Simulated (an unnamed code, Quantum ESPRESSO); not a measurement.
# STM maps of black arsenene, 1 layer, part 2 of 4

Wanted: constant-height and constant-current maps of black arsenene, 1 layer.

Quantum ESPRESSO 7.5; plane-wave DFT, PBE, GBRV ultrasoft pseudopotentials; geometry and cross-check by the unnamed code with PAW datasets.

So far. Step 2 (Relaxation with the unnamed code): The relaxation lowers the energy by 87 meV an atom.

**3. SCF with pw.x**

Both faces are alike, so no dipole correction is needed.

Level of this step: plane-wave DFT, PBE, GBRV ultrasoft pseudopotentials (Quantum ESPRESSO 7.5).

Contents of scf.in:

```
&control
  prefix = 'scf'
  outdir = './out'
  pseudo_dir = './pseudo'
  calculation = 'scf'
  tprnfor = .true.
/
&system
  ibrav = 0
  nat = 4
  ntyp = 1
  ecutwfc = 40
  ecutrho = 200
  occupations = 'smearing'
  smearing = 'gaussian'
  degauss = 0.01
/
&electrons
  conv_thr = 1e-07
  mixing_beta = 0.4
  electron_maxstep = 120
  mixing_mode = 'local-TF'
/
ATOMIC_SPECIES
  As  74.9216  as_pbe_v1.uspp.F.UPF
CELL_PARAMETERS angstrom
  4.75000000000000 0.00000000000000 0.00000000000000
  0.00000000000000 3.68000000000000 0.00000000000000
  0.00000000000000 0.00000000000000 18.48000000000000
ATOMIC_POSITIONS crystal
  As  0.071238331714 -0.000000000000 0.435164282021
  As  0.428785463578 0.500000000000 0.435165363160
  As  0.928761668286 -0.000000000000 0.564835717979
  As  0.571214536422 0.500000000000 0.564834636840
K_POINTS automatic
  8 8 1 0 0 0
```

The run is started by

```sh
$ OMP_NUM_THREADS=1 mpirun -n 4 pw.x -nk 4 -in scf.in > scf.out
```

What it wrote:

```text
Program PWSCF v.7.5 starts
[citation notice left out]

     Parallel version (MPI & OpenMP), running on       4 processor cores
     Number of MPI processes:                 4
     Threads/MPI process:                     1

     MPI processes distributed on     1 nodes
[...]
Current dimensions of program PWSCF are:
     Max number of different atomic species (ntypx) = 10
     Max number of k-points (npk) =  40000
     Max angular momentum in pseudopotentials (lmaxx) =  4
     Message from routine setup:
     using ibrav=0 with symmetry is DISCOURAGED, use correct ibrav instead

     K-points division:     npool     =       4
     Subspace diagonalization in iterative solution of the eigenvalue problem:
     a serial algorithm will be used

     G-vector sticks info
     --------------------
     sticks:   dense  smooth     PW     G-vecs:    dense   smooth      PW
     Sum         999     787    237               104211    74331   12081

     Using Slab Decomposition

     bravais-lattice index     =            0
     lattice parameter (alat)  =       8.9762  a.u.
     unit-cell volume          =    2179.9172 (a.u.)^3
     number of atoms/cell      =            4
     number of atomic types    =            1
     number of electrons       =        20.00
     number of Kohn-Sham states=           14
     kinetic-energy cutoff     =      40.0000  Ry
     charge density cutoff     =     200.0000  Ry
     scf convergence threshold =      1.0E-07
     mixing beta               =       0.4000
     number of iterations used =            8  local-TF  mixing
     Exchange-correlation= SLA  PW   PBE  PBE
                           (   1   4   3   4   0   0   0)

     celldm(1)=   8.976199  celldm(2)=   0.000000  celldm(3)=   0.000000
     celldm(4)=   0.000000  celldm(5)=   0.000000  celldm(6)=   0.000000

     crystal axes: (cart. coord. in units of alat)
               a(1) = (   1.000000   0.000000   0.000000 )
               a(2) = (   0.000000   0.774737   0.000000 )
               a(3) = (   0.000000   0.000000   3.890526 )

     reciprocal axes: (cart. coord. in units 2 pi/alat)
               b(1) = (  1.000000  0.000000  0.000000 )
               b(2) = (  0.000000  1.290761  0.000000 )
               b(3) = (  0.000000  0.000000  0.257035 )

     PseudoPot. # 1 for As read from file:
     ./pseudo/as_pbe_v1.uspp.F.UPF
     Pseudo is Ultrasoft + core correction, Zval =  5.0
     Generated by new atomic code, or converted to UPF format
     Using radial grid of  875 points,  6 beta functions with:
                l(1) =   0
                l(2) =   0
                l(3) =   1
                l(4) =   1
                l(5) =   2
                l(6) =   2
     Q(r) pseudized with  8 coefficients,  rinner =    1.300   1.300   1.300
                                                       1.300   1.300

     atomic species   valence    mass     pseudopotential
     As                5.00    74.92160     As( 1.00)

      4 Sym. Ops., with inversion, found

   Cartesian axes

     site n.     atom                  positions (alat units)
         1        As     tau(   1) = (   0.0712383   0.0000000   1.6930181  )
         2        As     tau(   2) = (   0.4287855   0.3873684   1.6930223  )
         3        As     tau(   3) = (   0.9287617   0.0000000   2.1975082  )
         4        As     tau(   4) = (   0.5712145   0.3873684   2.1975040  )

     number of k points=    25  Gaussian smearing, width (Ry)=  0.0100
                       cart. coord. in units 2pi/alat
        k(    1) = (   0.0000000   0.0000000   0.0000000), wk =   0.0312500
        k(    2) = (   0.0000000   0.1613451   0.0000000), wk =   0.0625000
        k(    3) = (   0.0000000   0.3226902   0.0000000), wk =   0.0625000
        k(    4) = (   0.0000000   0.4840353   0.0000000), wk =   0.0625000
        k(    5) = (   0.0000000  -0.6453804   0.0000000), wk =   0.0312500
        k(    6) = (   0.1250000   0.0000000   0.0000000), wk =   0.0625000
        k(    7) = (   0.1250000   0.1613451   0.0000000), wk =   0.1250000
        k(    8) = (   0.1250000   0.3226902   0.0000000), wk =   0.1250000
        k(    9) = (   0.1250000   0.4840353   0.0000000), wk =   0.1250000
        k(   10) = (   0.1250000  -0.6453804   0.0000000), wk =   0.0625000
[...]
k(   25) = (  -0.5000000  -0.6453804   0.0000000), wk =   0.0312500

     Dense  grid:   104211 G-vectors     FFT dimensions: (  45,  32, 160)

     Smooth grid:    74331 G-vectors     FFT dimensions: (  40,  27, 144)

     Initial potential from superposition of free atoms

     starting charge      19.9990, renormalised to      20.0000

     negative rho (up, down):  1.738E-04 0.000E+00
     Starting wfcs are   16 randomized atomic wfcs

     Self-consistent Calculation

     iteration #  1     ecut=    40.00 Ry     beta= 0.40
     Davidson diagonalization with overlap
     ethr =  1.00E-02,  avg # of iterations =  2.2

     Threshold (ethr) on eigenvalues was too large:
     Diagonalizing with lowered threshold

     Davidson diagonalization with overlap
     ethr =  2.05E-04,  avg # of iterations =  2.5

     negative rho (up, down):  7.041E-06 0.000E+00

     total energy              =    -161.07885735 Ry
     estimated scf accuracy    <       0.04085949 Ry

     iteration #  2     ecut=    40.00 Ry     beta= 0.40
[...]
negative rho (up, down):  1.002E-07 0.000E+00

[...]
total energy              =    -161.07523265 Ry
     estimated scf accuracy    <       0.02206755 Ry

     iteration #  3     ecut=    40.00 Ry     beta= 0.40
[...]
total energy              =    -161.07555491 Ry
     estimated scf accuracy    <       0.00238581 Ry

     iteration #  4     ecut=    40.00 Ry     beta= 0.40
[...]
total energy              =    -161.07545104 Ry
     estimated scf accuracy    <       0.00101247 Ry

     iteration #  5     ecut=    40.00 Ry     beta= 0.40
[...]
total energy              =    -161.07553131 Ry
     estimated scf accuracy    <       0.00042425 Ry

     iteration #  6     ecut=    40.00 Ry     beta= 0.40
[...]
negative rho (up, down):  5.697E-04 0.000E+00

[...]
total energy              =    -161.07553830 Ry
     estimated scf accuracy    <       0.00014602 Ry

     iteration #  7     ecut=    40.00 Ry     beta= 0.40
[...]
negative rho (up, down):  1.106E-03 0.000E+00

[...]
total energy              =    -161.07566303 Ry
     estimated scf accuracy    <       0.00006662 Ry

     iteration #  8     ecut=    40.00 Ry     beta= 0.40
[...]
negative rho (up, down):  5.063E-04 0.000E+00

[...]
total energy              =    -161.07567037 Ry
     estimated scf accuracy    <       0.00000991 Ry

     iteration #  9     ecut=    40.00 Ry     beta= 0.40
[...]
negative rho (up, down):  3.673E-04 0.000E+00

[...]
total energy              =    -161.07567695 Ry
     estimated scf accuracy    <       0.00000577 Ry

     iteration # 10     ecut=    40.00 Ry     beta= 0.40
[...]
negative rho (up, down):  3.986E-04 0.000E+00

[...]
total energy              =    -161.07567863 Ry
     estimated scf accuracy    <       0.00000012 Ry

     iteration # 11     ecut=    40.00 Ry     beta= 0.40
[...]
negative rho (up, down):  4.092E-04 0.000E+00

[...]
End of self-consistent calculation

          k = 0.0000 0.0000 0.0000 (  9257 PWs)   bands (ev):

   -15.4793 -13.3881 -10.7442  -7.6732  -6.1063  -5.2141  -4.1940  -3.0623
    -2.6455  -1.6044  -0.7104   0.5758   1.0121   1.6913

          k = 0.0000 0.1613 0.0000 (  9288 PWs)   bands (ev):

   -15.3319 -13.2312 -10.9001  -7.9055  -5.9782  -5.0788  -4.7278  -3.2075
    -2.9815  -1.7143  -0.5687   0.8823   1.6095   1.6443

          k = 0.0000 0.3227 0.0000 (  9298 PWs)   bands (ev):

   -14.8967 -12.7647 -11.4235  -8.6642  -5.6198  -5.3628  -4.6972  -3.7664
    -2.8928  -2.0903  -0.2697  -0.1752   1.3199   1.5868

          k = 0.0000 0.4840 0.0000 (  9306 PWs)   bands (ev):

   -14.1977 -12.2939 -12.0042  -9.8046  -5.4172  -5.1661  -4.1748  -3.8081
    -3.2103  -2.7226  -0.4570   0.0014   0.2222   0.9072

          k = 0.0000-0.6454 0.0000 (  9322 PWs)   bands (ev):

   -13.2906 -13.2903 -10.9877 -10.9876  -5.0994  -5.0993  -3.8005  -3.8002
    -3.3116  -3.3115  -0.3259  -0.3256   0.3126   0.3128

          k = 0.1250 0.0000 0.0000 (  9270 PWs)   bands (ev):

   -15.4073 -13.4468 -10.7953  -8.0718  -5.8377  -4.9383  -4.1240  -2.7749
    -2.6637  -2.0225  -0.3875   0.6476   0.7365   1.5522

[...]
the Fermi energy is    -1.0964 ev

!    total energy              =    -161.07567919 Ry
     estimated scf accuracy    <       0.00000004 Ry
     smearing contrib. (-TS)   =      -0.00000006 Ry
     internal energy E=F+TS    =    -161.07567913 Ry

     The total energy is F=E-TS. E is the sum of the following terms:
     one-electron contribution =    -252.27341961 Ry
     hartree contribution      =     130.46347741 Ry
     xc contribution           =    -126.03054190 Ry
     ewald contribution        =      86.76480497 Ry

     convergence has been achieved in  11 iterations

     negative rho (up, down):  4.092E-04 0.000E+00

     Forces acting on atoms (cartesian axes, Ry/au):

     atom    1 type  1   force =    -0.00203756    0.00000000   -0.00203024
     atom    2 type  1   force =     0.00203173   -0.00000000   -0.00204195
     atom    3 type  1   force =     0.00203756   -0.00000000    0.00203024
     atom    4 type  1   force =    -0.00203173   -0.00000000    0.00204195

     Total force =     0.005757     Total SCF correction =     0.000286

[...]
=------------------------------------------------------------------------------=
   JOB DONE.
=------------------------------------------------------------------------------=
```

This step gave:

```
free energy  : -2191.5463 eV
Fermi energy : -1.096 eV
```

**4. Electrostatic potential**

The electrostatic potential (plot_num = 11) is written and averaged over planes.

Contents of pot.in:

```
&inputpp
  prefix = 'scf'
  outdir = './out'
  filplot = 'pot.dat'
  plot_num = 11
/
```

The run is started by

```sh
$ OMP_NUM_THREADS=1 mpirun -n 4 pp.x -in pot.in > pot.out
```

What it wrote:

```text
[banner, memory and clock lines left out]
Program POST-PROC v.7.5 starts

          URL

     ./out/scf.save/

     IMPORTANT: XC functional enforced from input :
     Exchange-correlation= PBE
                           (   1   4   3   4   0   0   0)
     Any further DFT definition will be discarded
     Please, verify this is what you really want

     negative rho (up, down):  4.092E-04 0.000E+00

     Calling punch_plot, plot_num =  11
     Writing data to file  pot.dat
     Message from routine chdens:
     namelist plot not found or invalid, exiting
```

Read from the output:

* slope of the potential above: -6.64e-5 eV/Å
* upper vacuum line continued to the top atoms, over the Fermi level: 4.201 eV
* slope of the potential below: -8.40e-5 eV/Å
* lower vacuum line continued to the bottom atoms, over the Fermi level: 4.200 eV
* vacuum level at the upper face over a Fermi level inside the gap: 4.201 eV
* vacuum level at the lower face over a Fermi level inside the gap: 4.201 eV

The potential energy, planar mean oscillates, so the rows of the table below give means over windows of 0.5 Å about each position, cut where the curve ends. Its maxima inside the range that stand out by 2 % of the span (Å: eV): 8.09: 31.9, 9.24: 0.737, 10.39: 31.9. Its minima: 7.39: -2.04, 8.78: -2.69, 9.70: -2.69, 11.09: -2.04.

Electrostatic potential energy of an electron; zero at the Fermi level, which the smearing puts inside the gap. Table of potential energy, planar mean by z; means over each step:

```
z (Å)  potential energy, planar mean (eV)
  0.0                                4.20
  0.5                                4.20
  1.0                                4.20
  1.5                                4.20
  2.0                                4.20
  2.5                                4.20
  3.0                                4.20
  3.5                                4.20
  4.0                                4.20
  4.5                                4.20
  5.0                                4.19
  5.5                                4.16
  6.0                                4.04
  6.5                                3.50
  7.0                                1.27
  7.5                                4.53
  8.0                                28.1
  8.5                                8.11
  9.0                              -0.527
  9.5                              -0.651
 10.0                                9.18
 10.5                                27.9
 11.0                                3.74
 11.5                                1.41
 12.0                                3.54
 12.5                                4.05
 13.0                                4.16
 13.5                                4.19
 14.0                                4.20
 14.5                                4.20
 15.0                                4.20
 15.5                                4.20
 16.0                                4.20
 16.5                                4.20
 17.0                                4.20
 17.5                                4.20
 18.0                                4.20
```

The vacuum is flat to 0.1 meV/Å, so its level is well defined. Inside the slab the curve depends on the local part of the pseudopotentials; only the vacuum level has a meaning of its own.

**5. Non-self-consistent run on a denser mesh**

An energy window needs more k-points and empty bands than the ground state, and tightly converged tails in the vacuum.

nscf.in is the input of step 3 with these lines changed:

```diff
@@ -1,7 +1,6 @@
 &control
-  prefix = 'scf'
+  prefix = 'nscf'
   outdir = './out'
   pseudo_dir = './pseudo'
-  calculation = 'scf'
-  tprnfor = .true.
+  calculation = 'nscf'
 /
@@ -16,5 +15,6 @@
   degauss = 0.01
+  nbnd = 18
 /
 &electrons
-  conv_thr = 1e-07
+  conv_thr = 1e-09
   mixing_beta = 0.4
@@ -22,2 +22,3 @@
   mixing_mode = 'local-TF'
+  diago_full_acc = .true.
 /
@@ -35,2 +36,2 @@
 K_POINTS automatic
-  8 8 1 0 0 0
+  14 18 1 0 0 0
```

The run is started by

```sh
$ cp -r out/scf.save out/nscf.save
$ cp out/scf.xml out/nscf.xml
$ OMP_NUM_THREADS=1 mpirun -n 4 pw.x -nk 1 -in nscf.in > nscf.out
```

What it wrote:

```text
[banner, memory and clock lines left out]
Program PWSCF v.7.5 starts
[citation notice left out]

[...]
Message from routine setup:
[...]
bravais-lattice index     =            0
     lattice parameter (alat)  =       8.9762  a.u.
     unit-cell volume          =    2179.9172 (a.u.)^3
     number of atoms/cell      =            4
     number of atomic types    =            1
     number of electrons       =        20.00
     number of Kohn-Sham states=           18
     kinetic-energy cutoff     =      40.0000  Ry
     charge density cutoff     =     200.0000  Ry
     Exchange-correlation= SLA  PW   PBE  PBE
                           (   1   4   3   4   0   0   0)

[...]
PseudoPot. # 1 for As read from file:
     ./pseudo/as_pbe_v1.uspp.F.UPF
     Pseudo is Ultrasoft + core correction, Zval =  5.0
     Generated by new atomic code, or converted to UPF format
     Using radial grid of  875 points,  6 beta functions with:
                l(1) =   0
                l(2) =   0
                l(3) =   1
                l(4) =   1
                l(5) =   2
                l(6) =   2
     Q(r) pseudized with  8 coefficients,  rinner =    1.300   1.300   1.300
                                                       1.300   1.300

     atomic species   valence    mass     pseudopotential
     As                5.00    74.92160     As( 1.00)

      4 Sym. Ops., with inversion, found

[...]
number of k points=    80  Gaussian smearing, width (Ry)=  0.0100
[...]
Dense  grid:   104211 G-vectors     FFT dimensions: (  45,  32, 160)

     Smooth grid:    74331 G-vectors     FFT dimensions: (  40,  27, 144)

     The potential is recalculated from file :
     ./out/nscf.save/charge-density

     negative rho (up, down):  4.092E-04 0.000E+00
     Starting wfcs are   16 randomized atomic wfcs +    2 random wfcs

     Band Structure Calculation
     Davidson diagonalization with overlap

     ethr =  5.00E-12,  avg # of iterations = 63.4

     End of band structure calculation

          k = 0.0000 0.0000 0.0000 (  9257 PWs)   bands (ev):

   -15.4814 -13.3901 -10.7465  -7.6751  -6.1081  -5.2161  -4.1961  -3.0640
    -2.6475  -1.6060  -0.7118   0.5738   1.0101   1.6892   2.6107   2.9383
     3.6148   3.7285

          k = 0.0000 0.0717 0.0000 (  9268 PWs)   bands (ev):

   -15.4522 -13.3590 -10.7761  -7.7190  -6.0825  -5.1891  -4.3281  -3.0465
    -2.7936  -1.6267  -0.6835   0.8089   1.1921   1.4940   2.6450   2.9717
     3.5510   3.6483

[...]
the Fermi energy is    -1.1060 ev
     (compare with:    -1.0964 eV, computed in scf)

[...]
```

This step gave:

```
Fermi energy : -1.106 eV
```

[end of part 2 of 4]

[Logs are printed without paths, hosts, clocks, repeated set-up lines and the standing remarks that a program may print on its own settings, such as how far it seeks lower states.]

[Hosts, paths, dates, database ids (printed as entryN), source tags and the programs' standing remarks are cut or masked in the printed files.]

[Maps of the electrostatic potential energy from the unnamed code leave out the sawtooth potential of an applied field or a dipole correction, so their vacuum need not be flat; planar profiles and work functions include it.]
